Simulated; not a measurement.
**I(V) of V(110) / 6.0 Å vacuum / V(110)**

Wanted: I(V), the biased transmission and the potential profile of V(110) / 6.0 Å vacuum / V(110).

Calculated with an electronic-structure code; plane-wave DFT, PBE, PAW files; density and current solved under bias between two reservoirs (Landauer), atoms on ideal sites; PAW set soft_1.

## 1. Starting point

The cell holds 24 atoms: 24 V. Cell: a = 2.621 Å, b = 2.621 Å, c = 67.074 Å, α = 90.0°, β = 90.0°, γ = 109.5°. It derives from V. Regions: left lead, 12 atoms (12 V); right lead, 12 atoms (12 V). Vacuum lies along c.

## 2. Under bias

The density is solved on a 8×8 mesh with one point along the slab's normal, since vacuum closes the cell; the transmission takes a finer 18×18 mesh, because tunnelling weighs small parts of the zone. The current is taken at 300 K, and the energy step of 0.036 eV resolves that Fermi function; the density is filled with the wider smearing of 0.1 eV, which the coarser mesh needs. The outer part of each lead acts as a reservoir.

input.yaml reads:

```yaml
crystal:
  lattice:
    - [1.513, -2.1397051199, 0.0]
    - [1.513, 2.1397051199, 0.0]
    - [0.0, 0.0, 67.0735126372]
  atoms:
    - { symbol: V, position: [0.0, 0.0, 0.1043631044] }
    - { symbol: V, position: [0.5, 0.5, 0.1362639999] }
    - { symbol: V, position: [0.0, 0.0, 0.1681648954] }
    - { symbol: V, position: [0.5, 0.5, 0.200065791] }
    - { symbol: V, position: [0.0, 0.0, 0.2319666865] }
    - { symbol: V, position: [0.5, 0.5, 0.2638675821] }
    - { symbol: V, position: [0.0, 0.0, 0.2957684776] }
    - { symbol: V, position: [0.5, 0.5, 0.3276693731] }
    - { symbol: V, position: [0.0, 0.0, 0.3595702687] }
    - { symbol: V, position: [0.5, 0.5, 0.3914711642] }
    - { symbol: V, position: [0.0, 0.0, 0.4233720597] }
    - { symbol: V, position: [0.5, 0.5, 0.4552729553] }
    - { symbol: V, position: [0.5, 0.5, 0.5447270447] }
    - { symbol: V, position: [0.0, 0.0, 0.5766279403] }
    - { symbol: V, position: [0.5, 0.5, 0.6085288358] }
    - { symbol: V, position: [0.0, 0.0, 0.6404297313] }
    - { symbol: V, position: [0.5, 0.5, 0.6723306269] }
    - { symbol: V, position: [0.0, 0.0, 0.7042315224] }
    - { symbol: V, position: [0.5, 0.5, 0.7361324179] }
    - { symbol: V, position: [0.0, 0.0, 0.7680333135] }
    - { symbol: V, position: [0.5, 0.5, 0.799934209] }
    - { symbol: V, position: [0.0, 0.0, 0.8318351046] }
    - { symbol: V, position: [0.5, 0.5, 0.8637360001] }
    - { symbol: V, position: [0.0, 0.0, 0.8956368956] }
kpoints:
  mp_grid: { grid: [8, 8, 1] }
hamiltonian:
  xc: pbe
  pseudopotentials: { kind: paw, paw: { folder: soft_1 } }
scf:
  occupations: { method: fermi_dirac, width: 0.1 }
  max_iter: 80
output:
  current_voltage:
    leads: [[5, 7], [17, 19]]
    bias: [0.3, 0.6, 1.0, 1.5, 2.0]
    kmesh: [18, 18]
    de: 0.036
    electrode_ends: [11, 12]
  write_potential: true
  write_density: true
  volumetric_format: npy
  elf: true
```

On the command line:

```
dft run input.yaml --threads 4 --pin off --max-ram 15360MiB --backend cpu --events-out ev --progress --plain --runs-dir out
```

Numbers of over 12 decimals in the logs are rounded to 6 here.

Output:

```text
Engine: dft, aarch64-unknown-linux-gnu
Pseudopotentials: kind: paw
Pseudopotential: V, paw, valence charge 13, recommended cutoff 420 eV (normal), soft_1/V.paw
Functional definition: PBE
  parameter kappa = 0.804
  parameter beta = 0.066725
  exchange = pbe_x(kappa = kappa, mu = beta*pi^2/3)
  correlation = pbe_c(beta = beta)
Crystal: 24 atoms, lattice volume = 434.284 Å³
Basis set: ecut = 420 eV, 8483 PW (Γ)
Bands: 188, of which v1, the nominal top of the filled ones, is band 156 counted from 1 (155 counted from 0)
Symmetry: 8 space group operations
Space group: Cmmm (ITA 65), of the structure as read, at distance tolerance 7.6e-5 Å
k-points: 21 of 64
Non-local potential: V, projectors of the file, l = 0: 3, l = 1: 2, l = 2: 3, l = 3: 1
PAW form: soft (Blöchl's): semilocal exchange-correlation on the pseudo side does not see the compensation charge
PAW one-centre angular grid: V, 590 points (default); XC on 64 Gauss nodes
Initial density: superposition of atomic densities (neutral atoms: chi_scale 0, normalization atom)
Initial wavefunctions: pseudopotential atomic-orbital guess
Functional: x = pbe(κ = 0.804, μ = 0.219515), c = pbe(β = 0.066725)
SCF iter   1: F=—  HF=-69910.933560 eV  |F-HF|=—  |Δ(HF+E_count)|=         —  Δρ=1.04e-1  dr2=1.16e3  ethr=3.10e-3  ⟨swp⟩=8.6  Hψ=16649  notcnv=0
preconditioner: auto → LDOS  [metal: Δε(μ)=0.033 eV  Ē_g=3.411 eV  σ=0.100 eV  W_gap=0.08  n_scr=90 (ndim 8)  ℏωp=19.5 eV  f_vac=0.194  D(μ)=26.28/eV (n_scr^D=316)  β→1.0]
SCF iter   2: F=—  HF=-69939.233535 eV  |F-HF|=—  |Δ(HF+E_count)|=    2.83e1  Δρ=1.41e-1  dr2=4.90e3  ethr=3.10e-3  ⟨swp⟩=18.6  Hψ=44033  notcnv=0  defer=11  recentre
SCF iter   3: F=—  HF=-69896.715496 eV  |F-HF|=—  |Δ(HF+E_count)|=    4.25e1  Δρ=4.99e-2  dr2=3.07e2  ethr=3.10e-3  ⟨swp⟩=16.4  Hψ=27335  notcnv=0  defer=24
SCF iter   4: F=—  HF=-69895.776818 eV  |F-HF|=—  |Δ(HF+E_count)|=   9.39e-1  Δρ=1.35e-2  dr2=1.67e1  ethr=3.10e-3  ⟨swp⟩=11.4  Hψ=12808  notcnv=0  defer=62
SCF iter   5: F=—  HF=-69894.970380 eV  |F-HF|=—  |Δ(HF+E_count)|=   8.06e-1  Δρ=6.21e-3  dr2=5.65e0  ethr=3.10e-3  ⟨swp⟩=3.3  Hψ=6164  notcnv=0  defer=7
SCF iter   6: F=—  HF=-69894.544354 eV  |F-HF|=—  |Δ(HF+E_count)|=   4.26e-1  Δρ=5.85e-3  dr2=4.83e0  ethr=1.81e-3  ⟨swp⟩=3.7  Hψ=6194  notcnv=0  defer=8
SCF iter   7: F=—  HF=-69894.594106 eV  |F-HF|=—  |Δ(HF+E_count)|=   4.98e-2  Δρ=6.44e-3  dr2=9.07e0  ethr=1.55e-3  ⟨swp⟩=3.3  Hψ=5335  notcnv=0  defer=3
SCF iter   8: F=—  HF=-69895.248325 eV  |F-HF|=—  |Δ(HF+E_count)|=   6.54e-1  Δρ=8.60e-3  dr2=3.39e1  ethr=1.55e-3  ⟨swp⟩=5.5  Hψ=7950  notcnv=0  defer=4  recentre
SCF iter   9: F=—  HF=-69894.490381 eV  |F-HF|=—  |Δ(HF+E_count)|=   7.58e-1  Δρ=2.25e-3  dr2=1.18e0  ethr=1.55e-3  ⟨swp⟩=3.5  Hψ=5864  notcnv=0  defer=2
SCF iter  10: F=—  HF=-69894.486263 eV  |F-HF|=—  |Δ(HF+E_count)|=   4.12e-3  Δρ=1.34e-3  dr2=2.48e-1  ethr=3.78e-4  ⟨swp⟩=2.5  Hψ=5069  notcnv=0  defer=4
SCF iter  11: F=—  HF=-69894.490577 eV  |F-HF|=—  |Δ(HF+E_count)|=   4.31e-3  Δρ=4.41e-4  dr2=9.97e-2  ethr=7.94e-5  ⟨swp⟩=2.0  Hψ=4762  notcnv=0
SCF iter  12: F=—  HF=-69894.476710 eV  |F-HF|=—  |Δ(HF+E_count)|=   1.39e-2  Δρ=2.40e-4  dr2=9.98e-3  ethr=3.20e-5  ⟨swp⟩=2.1  Hψ=4777  notcnv=0
SCF iter  13: F=—  HF=-69894.472898 eV  |F-HF|=—  |Δ(HF+E_count)|=   3.81e-3  Δρ=1.46e-4  dr2=9.56e-4  ethr=3.20e-6  ⟨swp⟩=2.3  Hψ=5232  notcnv=0
SCF iter  14: F=—  HF=-69894.472516 eV  |F-HF|=—  |Δ(HF+E_count)|=   3.82e-4  Δρ=1.08e-4  dr2=4.65e-4  ethr=3.06e-7  ⟨swp⟩=2.5  Hψ=5751  notcnv=0
SCF iter  15: F=—  HF=-69894.472502 eV  |F-HF|=—  |Δ(HF+E_count)|=   1.38e-5  Δρ=3.31e-5  dr2=8.55e-5  ethr=1.49e-7  ⟨swp⟩=2.1  Hψ=5020  notcnv=0  defer=1
SCF iter  16: F=—  HF=-69894.472716 eV  |F-HF|=—  |Δ(HF+E_count)|=   2.14e-4  Δρ=1.61e-5  dr2=1.71e-6  ethr=2.74e-8  ⟨swp⟩=2.5  Hψ=5483  notcnv=0
SCF iter  17: F=—  HF=-69894.472719 eV  |F-HF|=—  |Δ(HF+E_count)|=   2.36e-6  Δρ=5.26e-6  dr2=3.53e-7  ethr=5.48e-10  ⟨swp⟩=3.8  Hψ=7851  notcnv=0
SCF iter  18: F=—  HF=-69894.472719 eV  |F-HF|=—  |Δ(HF+E_count)|=   6.78e-8  Δρ=2.40e-6  dr2=1.08e-7  ethr=3.21e-11  ⟨swp⟩=23.9  Hψ=20005  notcnv=0
SCF iter  19: F=-69894.472719 eV  HF=-69894.472719 eV  |F-HF|=3.52e-8  |Δ(HF+E_count)|=   1.21e-8  Δρ=1.33e-6  dr2=4.46e-8  ethr=3.21e-11  ⟨swp⟩=2.3  Hψ=6764  notcnv=0
SCF 1 converged in 19 iterations: F = -69894.472719 eV  dr2 = 4.46e-8
  greatest PAW one-centre occupation: 1.000 electrons in one spin orbital (limit 2), on the V atom at site 22 (counted from 0), in its partial waves of l = 0
bias +0 V, iteration  1: dr2 1.64e-1 eV, mean Fermi level 11.3124 eV
bias +0 V, iteration  2: dr2 7.16e-4 eV, mean Fermi level 11.3138 eV
bias +0 V, iteration  3: dr2 5.81e-4 eV, mean Fermi level 11.3122 eV
bias +0 V, iteration  4: dr2 2.63e-5 eV, mean Fermi level 11.3131 eV
bias +0 V, iteration  5: dr2 1.34e-5 eV, mean Fermi level 11.3131 eV
bias +0 V, iteration  6: dr2 3.88e-6 eV, mean Fermi level 11.3132 eV
bias +0 V, iteration  7: dr2 1.76e-7 eV, mean Fermi level 11.3133 eV
bias +0 V, iteration  8: dr2 3.40e-8 eV, mean Fermi level 11.3133 eV
bias +0.3 V, iteration  1: dr2 9.84e2 eV, mean Fermi level 11.3247 eV
bias +0.3 V, iteration  2: dr2 1.33e2 eV, mean Fermi level 11.3151 eV
bias +0.3 V, iteration  3: dr2 1.37e0 eV, mean Fermi level 11.3147 eV
bias +0.3 V, iteration  4: dr2 8.63e-4 eV, mean Fermi level 11.3140 eV
bias +0.3 V, iteration  5: dr2 1.40e-4 eV, mean Fermi level 11.3141 eV
bias +0.3 V, iteration  6: dr2 1.06e-4 eV, mean Fermi level 11.3140 eV
bias +0.3 V, iteration  7: dr2 3.49e-5 eV, mean Fermi level 11.3139 eV
bias +0.3 V, iteration  8: dr2 4.31e-7 eV, mean Fermi level 11.3139 eV
bias +0.3 V, iteration  9: dr2 2.82e-7 eV, mean Fermi level 11.3139 eV
bias +0.3 V, iteration 10: dr2 9.64e-8 eV, mean Fermi level 11.3139 eV
bias +0.6 V, iteration  1: dr2 1.74e-1 eV, mean Fermi level 11.3156 eV
bias +0.6 V, iteration  2: dr2 1.26e-2 eV, mean Fermi level 11.3171 eV
bias +0.6 V, iteration  3: dr2 2.37e-3 eV, mean Fermi level 11.3173 eV
bias +0.6 V, iteration  4: dr2 2.01e-4 eV, mean Fermi level 11.3177 eV
bias +0.6 V, iteration  5: dr2 7.15e-5 eV, mean Fermi level 11.3178 eV
bias +0.6 V, iteration  6: dr2 1.36e-5 eV, mean Fermi level 11.3179 eV
bias +0.6 V, iteration  7: dr2 6.53e-7 eV, mean Fermi level 11.3179 eV
bias +0.6 V, iteration  8: dr2 5.59e-7 eV, mean Fermi level 11.3179 eV
bias +0.6 V, iteration  9: dr2 9.56e-8 eV, mean Fermi level 11.3179 eV
bias +1 V, iteration  1: dr2 2.44e-1 eV, mean Fermi level 11.3199 eV
bias +1 V, iteration  2: dr2 9.66e-2 eV, mean Fermi level 11.3207 eV
bias +1 V, iteration  3: dr2 5.24e-3 eV, mean Fermi level 11.3204 eV
bias +1 V, iteration  4: dr2 4.81e-3 eV, mean Fermi level 11.3203 eV
bias +1 V, iteration  5: dr2 5.50e-4 eV, mean Fermi level 11.3202 eV
bias +1 V, iteration  6: dr2 5.41e-5 eV, mean Fermi level 11.3201 eV
bias +1 V, iteration  7: dr2 1.33e-4 eV, mean Fermi level 11.3202 eV
bias +1 V, iteration  8: dr2 1.89e-5 eV, mean Fermi level 11.3201 eV
bias +1 V, iteration  9: dr2 1.50e-6 eV, mean Fermi level 11.3201 eV
bias +1 V, iteration 10: dr2 2.58e-8 eV, mean Fermi level 11.3201 eV
bias +1.5 V, iteration  1: dr2 1.30e0 eV, mean Fermi level 11.3228 eV
bias +1.5 V, iteration  2: dr2 3.83e-1 eV, mean Fermi level 11.3216 eV
bias +1.5 V, iteration  3: dr2 9.63e-2 eV, mean Fermi level 11.3197 eV
[...]
bias +2 V, iteration  3: dr2 1.94e-3 eV, mean Fermi level 11.3218 eV
bias +2 V, iteration  4: dr2 1.15e-3 eV, mean Fermi level 11.3217 eV
bias +2 V, iteration  5: dr2 4.03e-4 eV, mean Fermi level 11.3219 eV
bias +2 V, iteration  6: dr2 1.31e-4 eV, mean Fermi level 11.3220 eV
bias +2 V, iteration  7: dr2 4.53e-5 eV, mean Fermi level 11.3220 eV
bias +2 V, iteration  8: dr2 2.69e-5 eV, mean Fermi level 11.3221 eV
bias +2 V, iteration  9: dr2 1.44e-5 eV, mean Fermi level 11.3221 eV
bias +2 V, iteration 10: dr2 1.29e-7 eV, mean Fermi level 11.3221 eV
bias +2 V, iteration 11: dr2 2.93e-7 eV, mean Fermi level 11.3221 eV
bias +2 V, iteration 12: dr2 2.99e-7 eV, mean Fermi level 11.3221 eV
bias +2 V, iteration 13: dr2 1.11e-7 eV, mean Fermi level 11.3221 eV
bias +2 V, iteration 14: dr2 5.30e-9 eV, mean Fermi level 11.3221 eV
transmission: 327 of 3185 steps passed
transmission: 642 of 3185 steps passed
[...]
transmission: 3185 of 3185 steps passed
WARN: The output density's exchange-correlation potential varies sharply where the density is thin. Do not read a vacuum level from v_tot or v_xc, or from such a field of the output density. On a cell that repeats whose density bears no net charge and no dipole along the vacuum's axis use v_es (v_loc + v_h of the components); under efield.dipole_correction with no amplitude use v_es + v_field, which holds any externa [...]
SCF converged after 19 iterations
Free energy (F): -69894.472719 eV
Harris-Foulkes:  -69894.472719 eV  (|F-HF|=3.52e-8)
Internal energy: -69893.087255 eV  (E = F + TS)
E sigma→0 (E₀):  -69893.779987 eV
Entropy (-TS):   -1.385463 eV (-57.728 meV/atom)
Fermi energy:    11.309469 eV
--- Per-component energies (eV) ---
  E_band       = -5109.287081
  E_kinetic    = 7072.358072
  E_local      = -398372.228061  (includes V_loc(G=0)·N_el)
  E_nonlocal   = 1955.517322
  E_hartree    = 196398.447735
  E_xc         = -2751.492427
  E_vxc        = -3479.934584  (∫ρ·V_xc dr)
  E_paw        = -27004.389044  (= ΣΔE_a)
  E_vpaw       = -5081.797594  (= ΣTr[D̂ρ^β])
  E_aug_tail   = 0.024606  (compensation charges beyond the density's cutoff)
  E_ewald      = 152808.674542
  E_smearing   = -1.385463  (= −TS)
  E_closure    = -0.000000  (closes the sum)
  Σ components = -69894.472719   (vs F -69894.472719, Δ=0.00e0)
--- Band table (eV; the first three rows and the last of 21) ---
  k-point 0: bands = [... 152 lower, 11.5909, 11.5909, 11.6012, 11.6014, 11.6135, 11.6633, 11.6649, 11.6721, ... 28 higher]
  k-point 1: bands = [... 152 lower, 11.3508, 11.3536, 11.4070, 11.4419, 11.4420, 11.4751, 11.4907, 11.4925, ... 28 higher]
  k-point 2: bands = [... 152 lower, 10.9466, 10.9587, 10.9888, 10.9888, 11.0499, 11.0541, 11.1027, 11.1034, ... 28 higher]
  k-point 20: bands = [... 152 lower, 12.2554, 12.2576, 12.3125, 12.3127, 12.7432, 12.7463, 12.7643, 12.7663, ... 28 higher]
--- Current–voltage curve ---
  leads      : [5, 7] from 7.00 to 30.54 and [17, 19] from 36.54 to 60.07 Å, reservoirs outside 21.98 and 45.10
  electrodes : end at 30.54 and 36.54 Å
  density    : 426 bands, filled at a thermal energy of 1.000e-1 eV; current at 300 K
  bias (V)   current (A)   every other point   every other energy   edges, levels   drop (V)   electrons moved   misfit (meV)   iterations
        +0      0.0000e0            0.0000e0             0.0000e0        0.0000e0     +0.000            0.00e0           32.4   8
      +0.3     1.3762e-6           1.6163e-6            1.4063e-6       2.3162e-7     +0.288           2.26e-3           33.9   10
      +0.6     1.3264e-6           1.3853e-6            1.3398e-6       8.9199e-8     +0.585           4.32e-3           34.9   9
        +1     9.6801e-7           8.9148e-7            9.7040e-7       2.6973e-8     +0.986           8.99e-3           35.8   10
      +1.5     1.4148e-6           1.3828e-6            1.3747e-6       1.2792e-7     +1.487           1.83e-2           33.2   12
        +2     2.3075e-6           2.5187e-6            2.3103e-6       5.8233e-8     +1.983           2.47e-2           39.4   14
  At 0 V the conductance is 7.4962e-6 S, 1.1578e14 S/m².
```

Run time: 60 min. Hardware: 4 threads of Arm Neoverse V1, shared host; peak memory 7.5 GiB; 3.8 h of CPU time.

Reading the cycles: dr2 is the Hartree energy of the density residual (eV), the measure of convergence; HF is the Harris–Foulkes estimate of the energy, which meets the free energy F at convergence.

This run has no spin polarisation, although V can carry a moment.

Numbers from this step:

```yaml
free_energy: -69894.4727 eV
energy_at_zero_smearing: -69893.7800 eV
fermi_energy: 11.31 eV
conductance_at_0_v: 1.16e14 S/m²
conductance_at_0_v_per_cell: 0.09675 G₀
current_at_0p3_v: 1.38e-6 A
voltage_drop_at_0p3_v: 0.2881 V
current_at_0p6_v: 1.33e-6 A
voltage_drop_at_0p6_v: 0.5847 V
current_at_1_v: 9.68e-7 A
voltage_drop_at_1_v: 0.9865 V
current_at_1p5_v: 1.41e-6 A
voltage_drop_at_1p5_v: 1.487 V
current_at_2_v: 2.31e-6 A
voltage_drop_at_2_v: 1.983 V
cell_area: 6.475 Å²
```

Cell area 6.475 Å². The current through one cell, I by bias:

```csv
bias (V),"current through one cell, I (μA)"
0.000,0
0.300,1.38
0.600,1.33
1.000,0.968
1.500,1.41
2.000,2.31
```

Curves for up to five of the biases; the window between the two Fermi levels is ±V/2. Transmission per spin, zone mean against energy, zero at the mean Fermi level; read off at these points:

```
energy (eV)     0 V   0.3 V   0.6 V    1.5 V      2 V
      -1.26       -       -       -        -   0.0121
      -1.15       -       -       -        -  0.00512
      -1.04       -       -       -  0.00326  0.00311
      -0.97       -       -       -  0.00268  0.00121
      -0.86       -       -       -  0.00136  0.00113
      -0.76       -       -       -   6.5e-4   5.5e-4
      -0.65       -       -       -   8.1e-4   7.4e-4
      -0.54       -       -  0.0330  0.00139   3.1e-4
      -0.47       -       -  0.0350  0.00327   2.6e-4
      -0.36       -  0.0702  0.0308  0.00269   8.6e-4
      -0.25   0.112  0.0538  0.0404  0.00177   7.4e-4
      -0.14   0.112  0.0702  0.0356  0.00396  0.00166
      -0.04  0.0980  0.0661  0.0259  0.00524  0.00252
       0.00   0.101  0.0677  0.0317  0.00932  0.00373
       0.04  0.0876  0.0515  0.0246  0.00609  0.00602
       0.14  0.0768  0.0501  0.0227   0.0124   0.0117
       0.25  0.0630  0.0397  0.0263   0.0174   0.0266
       0.36       -  0.0260  0.0332   0.0230   0.0265
       0.47       -       -  0.0266   0.0344   0.0321
       0.54       -       -  0.0267   0.0312   0.0447
       0.65       -       -       -   0.0254   0.0345
       0.76       -       -       -   0.0269   0.0357
       0.86       -       -       -   0.0191   0.0304
       0.97       -       -       -   0.0134   0.0298
       1.04       -       -       -   0.0118   0.0246
       1.15       -       -       -        -   0.0149
       1.26       -       -       -        -   0.0148
```

Open channels of the leads at 0 V, zone mean against energy, zero at the Fermi level:

| energy (eV) | channels left | channels right |
| --- | --- | --- |
| -0.288 | 1.84 | 1.84 |
| -0.252 | 1.98 | 1.98 |
| -0.216 | 2.00 | 2.00 |
| -0.180 | 1.95 | 1.95 |
| -0.144 | 1.91 | 1.91 |
| -0.108 | 1.92 | 1.92 |
| -0.072 | 1.78 | 1.78 |
| -0.036 | 1.73 | 1.73 |
| 0.000 | 1.70 | 1.70 |
| 0.036 | 1.67 | 1.67 |
| 0.072 | 1.60 | 1.60 |
| 0.108 | 1.55 | 1.55 |
| 0.144 | 1.43 | 1.43 |
| 0.180 | 1.34 | 1.34 |
| 0.216 | 1.29 | 1.29 |
| 0.252 | 1.14 | 1.14 |
| 0.288 | 1.09 | 1.09 |

Hartree potential energy less that at 0 V, planar mean against z:

| z (Å) | 0.3 V (eV) | 0.6 V (eV) | 1 V (eV) | 1.5 V (eV) | 2 V (eV) |
| --- | --- | --- | --- | --- | --- |
| 5 | 0.145 | 0.294 | 0.489 | 0.730 | 0.976 |
| 10 | 0.150 | 0.304 | 0.506 | 0.754 | 1.01 |
| 15 | 0.149 | 0.303 | 0.505 | 0.753 | 1.01 |
| 20 | 0.148 | 0.301 | 0.502 | 0.749 | 1.000 |
| 25 | 0.143 | 0.295 | 0.496 | 0.743 | 0.989 |
| 30 | 0.139 | 0.280 | 0.475 | 0.726 | 0.965 |
| 35 | -0.0920 | -0.216 | -0.399 | -0.666 | -0.898 |
| 40 | -0.138 | -0.282 | -0.483 | -0.737 | -0.986 |
| 45 | -0.147 | -0.292 | -0.489 | -0.740 | -0.985 |
| 50 | -0.146 | -0.292 | -0.491 | -0.742 | -0.989 |
| 55 | -0.149 | -0.295 | -0.493 | -0.744 | -0.991 |
| 60 | -0.149 | -0.295 | -0.493 | -0.744 | -0.991 |
| 65 | -0.0634 | -0.124 | -0.205 | -0.310 | -0.408 |

Electrostatic potential energy in the ca plane at fractional y = 0.000, with atoms of V within 0.2 Å of it. With pseudopotentials it is smooth inside the atoms' cores, unlike the true potential.

Ten even steps from '0' (-29 eV) to '9' (16 eV), each cell a mean:
```
99997200038999987100048999986000058999999999
88898510158988898410268988997300378999999999
88899865689988898755689888898755789999999999
88899988899988899888899888899888899999999999
88899877789988899877889888899877889999999999
88898632378988898622478988898522479999999999
99998300048999997200058999986100168999999999
99997100027999986000038999985000048999999999
```
Columns run along c (16.0 Å, from fractional 0.73 to 0.97 of the cell; values clipped at the 3rd and 97th percentile), rows up along a (2.6 Å). Atoms in or near the plane, at fractional coordinates: V at (0.77, 0.00), V at (0.83, 0.00), V at (0.90, 0.00).

ELF in the ca plane at fractional y = 0.000, with atoms of V within 0.2 Å of it. It is the smooth field of the valence electrons, not physical close to the nuclei.

Ten even steps from '0' (0.00) to '9' (0.71), each cell a mean:
```
65552599952655652699833655653799820010000000
54453268623644553378524544552478511111000000
43455333235543465233236533464333223321000000
43467533357533467533467533466433345431100000
43466422246533466322246533465332234431000000
43454246424543463256425543563356311221000000
54553489843654552599733654652699720110000000
65652699952665652799943666753899930010000000
```
Columns run along c (16.0 Å, from fractional 0.73 to 0.97 of the cell), rows up along a (2.6 Å). Atoms in or near the plane, at fractional coordinates: V at (0.77, 0.00), V at (0.83, 0.00), V at (0.90, 0.00).

Valence density in the ca plane at fractional y = 0.000, with atoms of V within 0.2 Å of it. It is the smooth field of the valence electrons, not physical close to the nuclei.

Ten steps, logarithmic in the rise over the least value, from '0' (0 e/Å³) to '9' (15 e/Å³), each cell a mean:
```
22222589852222222689742222223699731000000000
22222367632222222467532222222467520000000000
22222233322222222233322222222233210000000000
22222222222222222222222222222222110000000000
22222222222222222222222222222222210000000000
22222245422222222355422222222355310000000000
22222478742222222588732222223688620000000000
22222599852221223699842222223799731000000000
```
Columns run along c (16.0 Å, from fractional 0.73 to 0.97 of the cell), rows up along a (2.6 Å). Atoms in or near the plane, at fractional coordinates: V at (0.77, 0.00), V at (0.83, 0.00), V at (0.90, 0.00).

The biased cycles converged, and the potential of a lead differs from one period to the next by at most 39 meV, within some hundredths of an eV as wanted.

By hand: at 2 V the transmission averages 0.0148 per spin between −V/2 and V/2, so I ≈ G0 T V = 7.748×10⁻⁵ S × 0.0148 × 2 V = 2.3e-6 A, against 2.3e-6 A from the program's sum.

## 3. Differences of the sweep

This step: plane-wave DFT, PBE, PAW files; density and current solved under bias between two reservoirs (Landauer), differences of the sweep; PAW set soft_1.

Table of dI/dV by differences by bias:

```csv
bias (V),dI/dV by differences (G0 a cell)
0.150,0.0592
0.450,-0.00214
0.800,-0.0116
1.250,0.0115
1.750,0.0230
```

[end of part 1 of 2]

[Logs are printed without paths, hosts, clocks, repeated set-up lines and the standing remarks that a program may print on its own settings, such as how far it seeks lower states.]

[Hosts, paths, dates, database ids (printed as entryN), source tags and the programs' standing remarks are cut or masked in the printed files.]
